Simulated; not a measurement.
# Quasiparticle gap of WSO (2H monolayer (Janus)), part 2 of 2

Wanted: the gap of WSO (2H monolayer (Janus)) with a many-body correction, and the time that it takes.

HSE06, then G0W0 on it, plane waves, PAW. Known limits of the many-body steps: finite bands, screening cutoff and k mesh; no spin-orbit coupling in G0W0.

So far. Step 2 (The starting point: HSE06): Over mesh and listed points the gap is 2.139 eV, from k = Γ to k = (0.333, 0.333, 0.000). The least direct gap found is 3.117 eV, at k = (0.050, 0.000, 0.000). The program's warnings for this run: metallic iterate; xc potential rough in thin density.

In doubt: masses and optical values from hybrid runs of this build are listed as unsure, which bears on the screening that GW takes from such a start.

### Step 3. G0W0 on the 6×6×1 mesh

G0W0 replaces the xc potential by a self-energy built once from the orbitals of the start. Levels are corrected in the window of bands that the input names, at points of the mesh.

This step: G0W0 on HSE06, plane waves, PAW; PAW set soft_1.

File input.yaml:

```yaml
crystal:
  lattice:
    - [3.0054232082, 0.0, 0.0]
    - [-1.5027116041, 2.6027728474, 0.0]
    - [0.0, 0.0, 28.8]
  atoms:
    - { symbol: W, position: [0.3333333333, 0.6666666667, 0.5081420806] }
    - { symbol: O, position: [0.6666666667, 0.3333333333, 0.5486219072] }
    - { symbol: S, position: [0.6666666667, 0.3333333333, 0.4513780928] }
  periodic: [true, true, false]
kpoints:
  mp_grid: { grid: [6, 6, 1] }
hamiltonian:
  xc: hse06
  pseudopotentials: { kind: paw, paw: { folder: soft_1 } }
scf:
  occupations: { method: fixed }
gw:
  n_empty_bands: 202
  ecut_chi: 54.0
  qp_bands: [v2, c2]
  qp_kpoints: band_edges
  screening: { model: contour_deformation }
```

On the command line:

```bash
dft run input.yaml --threads 4 --pin off --max-ram 17510MiB --backend cpu --events-out ev --progress --plain --runs-dir out
```

Numbers of over 12 decimals in the logs are rounded to 6 here.

What it wrote:

```text
[...]
Crystal: 3 atoms, lattice volume = 225.286 Å³
Basis set: ecut = 420 eV, 4249 PW (Γ)
Bands: 17, of which v1, the nominal top of the filled ones, is band 13 counted from 1 (12 counted from 0)
Symmetry: 6 space group operations
[...]
k-points: 7 of 36 (time reversal used)
[...]
SCF iter   8: F=-11856.779628 eV  HF=-11856.779630 eV  |F-HF|=1.80e-6  |Δ(HF+E_count)|=   2.17e-4  Δρ=7.20e-5  dr2=6.15e-6  ethr=6.45e-6  ⟨swp⟩=2.9  Hψ=283  notcnv=0
SCF 1 stopped early in 8 iterations: F = -11856.779628 eV  dr2 = 6.15e-6
[...]
Frozen-core exchange: fock
SCF iter   1: F=—  HF=-11857.814393 eV  |F-HF|=—  |Δ(HF+E_count)|=         —  Δρ=4.76e-3  dr2=9.58e-2  ethr=2.36e-7  ⟨swp⟩=9.1  Hψ=761  notcnv=0
[...]
SCF iter   9: F=-11857.797681 eV  HF=-11857.797681 eV  |F-HF|=2.56e-8  |Δ(HF+E_count)|=   6.64e-6  Δρ=1.78e-6  dr2=1.41e-6  ethr=7.99e-8  ⟨swp⟩=3.0  Hψ=307  notcnv=0
SCF 2 stopped early in 9 iterations: F = -11857.797681 eV  dr2 = 1.41e-6
[...]
hybrid outer 1: dexx = +9.371e-3 eV, tail = 1.53e-5 eV
[...]
Frozen-core exchange: fock
SCF iter   1: F=—  HF=-11857.797653 eV  |F-HF|=—  |Δ(HF+E_count)|=         —  Δρ=2.49e-5  dr2=1.09e-6  ethr=2.95e-7  ⟨swp⟩=3.0  Hψ=291  notcnv=0
[...]
SCF iter   4: F=-11857.797653 eV  HF=-11857.797653 eV  |F-HF|=4.56e-9  |Δ(HF+E_count)|=   2.65e-8  Δρ=1.70e-6  dr2=4.86e-8  ethr=1.97e-11  ⟨swp⟩=3.9  Hψ=610  notcnv=0  defer=1
SCF 3 converged in 4 iterations: F = -11857.797653 eV  dr2 = 4.86e-8
[...]
NSCF: frozen V_eff on 7 k-points
Exchange-term sweep: 0 of 7 (spin, k) points
Exchange-term sweep: 1 of 7 (spin, k) points
Exchange-term sweep: 2 of 7 (spin, k) points
Exchange-term sweep: 3 of 7 (spin, k) points
Exchange-term sweep: 4 of 7 (spin, k) points
Exchange-term sweep: 5 of 7 (spin, k) points
Exchange-term sweep: 6 of 7 (spin, k) points
Exchange-term sweep: 7 of 7 (spin, k) points
G₀W₀ screening: q 1/7
[... further progress lines ...]
[...]
Free energy (F): -11857.797653 eV
Frozen-core exchange: fock
[...]
Internal energy: -11857.797653 eV  (E = F + TS)
E sigma→0 (E₀):  -11857.797653 eV
Fermi energy:    -6.146527 eV
[...]
--- Band table (eV; the first three rows and the last of 7) ---
  k-point 0: bands = [... 9 lower, -10.1304, -8.6100, -8.6100, -6.1465, -3.0255, -3.0255]
  k-point 1: bands = [... 9 lower, -10.4610, -9.3186, -8.9507, -6.8168, -3.3788, -3.1127]
  k-point 2: bands = [... 9 lower, -11.7933, -9.5950, -8.9725, -7.8925, -3.2996, -2.8920]
  k-point 6: bands = [... 9 lower, -11.9388, -10.9501, -9.8824, -7.1424, -4.0073, -2.1376]
  the weakly bound empty levels are not read free of the cell's end (exact_exchange)
  guard bands above this table: 2 of the run's 17 bands. The solve was not asked for them (output.publish_guard_bands: true or output.eigenvalues: true publishes all)
--- G₀W₀: contour deformation, 6 samples at zero and on the imaginary axis and 2 off it, 36 q-points, 202 empty bands' worth ---
  eigenvalues of the whole cell's RPA ε∞ on this k-mesh (on a slab, of 1 + 4πα/V) = 1.1387, 2.7602, 2.7602; static W/v taken at q = 0 is 0.559053
  bands read: the sum over 215 bands ends inside a degenerate multiplet in 1 slot, whose members it reads at an even weight; the widest, k=0: bands 215 to 216 (counted from 1) at 1/2 each
  gw.qp_kpoints: band_edges: 7 of 7 stored k-points solved, in 1 pass; an edge of the gap read off the rows below is read off those points alone
    ik  band        ε_KS         Σx   Σc(E_QP)       V_xc       Z   E_QP_lin       E_QP  E_QP is
     0    12     -8.6100   -20.9744     1.9187   -19.3245  0.7696    -8.3423    -8.3411  root
     0    13     -6.1465   -20.8133     1.3921   -19.6726  0.7724    -5.8959    -5.8951  root
     0    14     -3.0255   -16.2716    -3.4464   -20.5857  0.7680    -2.1436    -2.1579  root
     0    15     -3.0255   -16.2716    -3.4464   -20.5857  0.7680    -2.1436    -2.1579  root
     1    12     -8.9507   -20.4406     1.9284   -18.7453  0.7682    -8.7183    -8.7175  root
     1    13     -6.8168   -21.2785     1.6172   -19.9445  0.7683    -6.5347    -6.5336  root
     1    14     -3.3788   -14.0694    -3.3302   -18.1552  0.7765    -2.6130    -2.6232  root
     1    15     -3.1127   -15.7876    -3.3521   -19.9822  0.7680    -2.2567    -2.2701  root
     2    12     -8.9725   -20.4981     2.2414   -18.4943  0.7682    -8.7358    -8.7349  root
     2    13     -7.8925   -20.7222     1.8866   -19.0982  0.7625    -7.6310    -7.6299  root
     2    14     -3.2996   -13.8609    -3.5817   -18.1541  0.7743    -2.5785    -2.5882  root
     2    15     -2.8920   -16.0293    -3.7753   -20.5917  0.7662    -2.0925    -2.1050  root
     3    12     -8.7978   -20.7732     2.4658   -18.5660  0.7685    -8.5402    -8.5392  root
     3    13     -7.6937   -20.6048     1.9464   -18.9084  0.7681    -7.4446    -7.4436  root
     3    14     -2.8283   -14.2647    -3.9434   -18.8824  0.7646    -2.1438    -2.1540  root
     3    15     -2.3675   -16.8596    -4.1710   -21.7827  0.7575    -1.6016    -1.6155  root
     4    12     -9.1480   -20.2474     2.5665   -17.8746  0.7626    -8.9549    -8.9543  root
     4    13     -7.5660   -21.2566     1.8091   -19.7382  0.7646    -7.2766    -7.2753  root
     4    14     -3.6663   -14.0932    -3.3101   -18.1490  0.7787    -2.9110    -2.9207  root
     4    15     -2.7369   -15.4427    -3.7873   -19.9895  0.7627    -1.9647    -1.9774  root
     5    12     -9.5949   -21.4561     3.1420   -18.5606  0.7508    -9.3496    -9.3484  root
     5    13     -7.4975   -20.4481     1.5111   -19.1717  0.7709    -7.2636    -7.2628  root
     5    14     -3.3508   -15.3188    -3.4750   -19.5518  0.7701    -2.5819    -2.5929  root
     5    15     -2.3561   -15.1553    -4.0464   -19.9433  0.7627    -1.6016    -1.6146  root
     6    12     -9.8824   -22.3324     3.4279   -19.2064  0.7401    -9.5824    -9.5806  root
     6    13     -7.1424   -19.9428     1.0294   -19.1126  0.7761    -6.9438    -6.9433  root
     6    14     -4.0073   -16.1486    -3.2794   -20.2244  0.7751    -3.2003    -3.2109  root
     6    15     -2.1376   -13.1082    -3.8927   -17.7275  0.7699    -1.3996    -1.4111  root
```

It took 73 s on 4 threads of Intel Xeon 6975P-C (Granite Rapids), shared host; peak memory 2.6 GiB.

This step gave:

- bands summed: 215
- plane waves in the screening matrix: 197
- q-points in the mesh: 36
- G0W0 gap over the corrected points: 2.684 eV
- k of the valence top: 0, 0, 0
- k of the conduction bottom: 0.3333, 0.3333, 0
- starting gap on the mesh: 2.139 eV
- Z at the valence top: 0.7724
- Z at the conduction bottom: 0.7751
- least direct G0W0 gap over the corrected points: 3.732 eV

Over all 7 irreducible mesh points the G0W0 gap is 2.684 eV, from k = Γ to k = (0.333, 0.333, 0.000). The HSE06 gap of this run on the mesh is 2.139 eV. The two states that bound the G0W0 gap lie that far apart at the start, so the correction of the gap is 2.684 − 2.139 = +0.545 eV. The program's warnings for this run: metallic iterate.

Labels follow the order of the start: v1 is the top filled band, c1 the lowest empty one; levels that stay degenerate share a row, the window can cut a multiplet, doubted levels are not marked in this list, bands outside the window were not corrected, and the list may be a part of the corrected levels. Levels before and after the correction, in eV, zero at the valence-band top of each column:

```csv
,conduction bottom,valence top
HSE06,2.14,0.00
G0W0,2.68,0.00
```

```csv
,level,occupation,energy (eV)
HSE06,Γ v2,2,-2.463
HSE06,Γ v1,2,0.000
HSE06,Γ c1-c2,0,3.121
HSE06,(0.333 0.333 0) v2,2,-3.736
HSE06,(0.333 0.333 0) v1,2,-0.996
HSE06,(0.333 0.333 0) c1,0,2.139
HSE06,(0.333 0.333 0) c2,0,4.009
G0W0,Γ v2,2,-2.446
G0W0,Γ v1,2,0.000
G0W0,Γ c1-c2,0,3.737
G0W0,(0.333 0.333 0) v2,2,-3.685
G0W0,(0.333 0.333 0) v1,2,-1.048
G0W0,(0.333 0.333 0) c1,0,2.684
G0W0,(0.333 0.333 0) c2,0,4.484
```

The parts of the quasiparticle energy for the two states that bound the G0W0 gap, in eV on the run's own scale (QP = start + Σx + Σc − Vxc, with Σc at the quasiparticle energy):

```csv
edge,k,band,start,Σx,Σc,Vxc,Z,QP
valence top,Γ,13,−6.146,−20.813,1.392,−19.673,0.772,−5.895
conduction bottom,"(0.333, 0.333, 0.000)",14,−4.007,−16.149,−3.279,−20.224,0.775,−3.211
```

For a hybrid start, Vxc holds its share of exact exchange.

### Step 4. The runs together

Each gap is the least one over the points named; times are wall times on shared hosts, not benchmarks. A G0W0 time includes the run's own self-consistent start. Runs with listed points see these and the mesh alone, so an edge that moves elsewhere is missed.

| level | mesh | files, cutoff | bands summed, screening | points | gap (eV) | valence top | conduction bottom | least direct gap (eV) | time |
| --- | --- | --- | --- | --- | --- | --- | --- | --- | --- |
| HSE06 | 6×6×1 | soft_1 PAW, 420 eV | - | mesh and listed points | 2.139 | Γ | (0.333, 0.333, 0.000) | 3.117 | 26 s |
| G0W0@HSE06 | 6×6×1 | soft_1 PAW, 420 eV | 215, 54 eV | all 7 irreducible mesh points | 2.684 | Γ | (0.333, 0.333, 0.000) | 3.732 | 73 s |

### Step 5. What came out

| Property | Result |
| --- | --- |
| HSE06 gap over mesh and listed points | 2.139 eV, from k = Γ to k = (0.333, 0.333, 0.000) |
| G0W0@HSE06 gap over all 7 irreducible mesh points | 2.684 eV, from k = Γ to k = (0.333, 0.333, 0.000) |
| GW settings | 6×6×1 mesh, 202 empty bands, screening to 54 eV, PAW set soft_1 files |
| known limits | finite bands, screening cutoff and k mesh; no spin-orbit coupling in G0W0 |

Over all 7 irreducible mesh points the G0W0 gap is 2.684 eV, from k = Γ to k = (0.333, 0.333, 0.000). The HSE06 gap of this run on the mesh is 2.139 eV. The two states that bound the G0W0 gap lie that far apart at the start, so the correction of the gap is 2.684 − 2.139 = +0.545 eV. The valence state moves by −5.895 − (−6.146) = +0.251 eV and the conduction state by −3.211 − (−4.007) = +0.796 eV, on the run's own scale; how far single levels stand from their limit in bands is not shown. Both edges that HSE06 shows over mesh and listed points lie at k points where levels were corrected. Levels at other points were not corrected, so a lower G0W0 gap elsewhere in the zone is not ruled out. No second run with other bands and screening cutoff is shown, so the distance to the basis limit is not known. On another start, G0W0@PBE runs of this series (6×6×1 mesh, soft_1 PAW; not shown as steps) give 2.633 eV with 84 bands and 27 eV, 2.436 eV with 215 bands and 54 eV, 2.393 eV with 449 bands and 90 eV and 2.406 eV with 815 bands and 135 eV. G0W0 on other starts in this series, not shown as steps and not all at these settings: 2.436 eV on PBE (6×6×1, soft_1 PAW, 215 bands, 54 eV). Two runs of this series at another level, not shown as steps, test spin-orbit coupling. PBE+SOC against PBE: 1.520 − 1.553 = −0.033 eV, with the same mesh, set of files (read in its fully relativistic form for the spin-orbit run) and cutoff, and both edges at the same k points. What spin-orbit coupling does to the G0W0 levels was not computed, so no sum with the G0W0 gap is formed. For the G0W0 step: the program's warnings for this run: metallic iterate. The G0W0 runs are scalar-relativistic. No pair of G0W0 runs that differ in the mesh alone is shown (6×6×1 is a supercell whose nearest images lie 18 Å apart), so the error from the mesh is not known here. G0W0 is shown with one set of atomic data (soft_1 PAW), so the error from the files is not known here.

[Paths, hosts, dates, memory and timing lines, banners, echoed tables and standing remarks are left out of the program output.]

[Logs are printed without paths, hosts, clocks, repeated set-up lines and the standing remarks that a program may print on its own settings, such as how far it seeks lower states.]

[Runs of the session that timed out or met a known fault of the program may be left out.]

[Cells called generated may have been cut or substituted from an entry of the Crystallography Open Database or the Materials Project.]

[Hosts, paths, dates, database ids (printed as entryN), source tags and the programs' standing remarks are cut or masked in the printed files.]
